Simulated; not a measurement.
Rows from a G0W0 calculation on MoSO (2H monolayer (Janus)) (G0W0 on PBE, plane waves, PAW; PAW set soft_1; 6×6×1 mesh, 799 empty bands, screening to 135 eV, PAW set soft_1 files), in eV. Spin-orbit coupling is left out.

| row | k | band | start | Σx | Σc at the solution | Vxc |
| --- | --- | --- | --- | --- | --- | --- |
| A | Γ | c1 | -3.756 | -16.689 | -4.273 | -21.710 |
| B | Γ | v2 | -8.005 | -21.103 | 1.525 | -19.258 |
| C | Γ | v1 | -5.797 | -21.338 | 1.169 | -19.998 |
| D | (0.333, 0.333, 0.000) | c2 | -3.023 | -14.065 | -4.695 | -19.444 |
| E | (0.333, 0.333, 0.000) | c1 | -4.709 | -16.538 | -3.939 | -21.117 |
| F | (0.333, 0.333, 0.000) | v1 | -6.836 | -20.255 | 0.595 | -19.465 |

Question: Work out each quasiparticle level and how far it moved.

The quasiparticle equation reads E = start + Σx + Σc(E) − Vxc.

| row | E (eV) | shift (eV) |
| --- | --- | --- |
| A | -3.007 | +0.748 |
| B | -8.324 | −0.320 |
| C | -5.968 | −0.171 |
| D | -2.339 | +0.684 |
| E | -4.068 | +0.641 |
| F | -7.031 | −0.195 |

The gap over the computed points goes from 1.09 eV to 1.90 eV.

Limits: not at the basis limit; coarse mesh for a sheet; no spin-orbit coupling.

Cost of the run (G0W0, PBE, MoSO, 3 atoms, k-mesh 6×6×1, cutoff 420 eV, 799 empty bands, screening cutoff 135 eV, contour deformation): 10 min of wall time on 4 threads of Arm Neoverse V2, shared host.

[Runs of the session that timed out or met a known fault of the program may be left out.]

[Cells called generated may have been cut or substituted from an entry of the Crystallography Open Database or the Materials Project.]

[Hosts, paths, dates, database ids (printed as entryN), source tags and the programs' standing remarks are cut or masked in the printed files.]
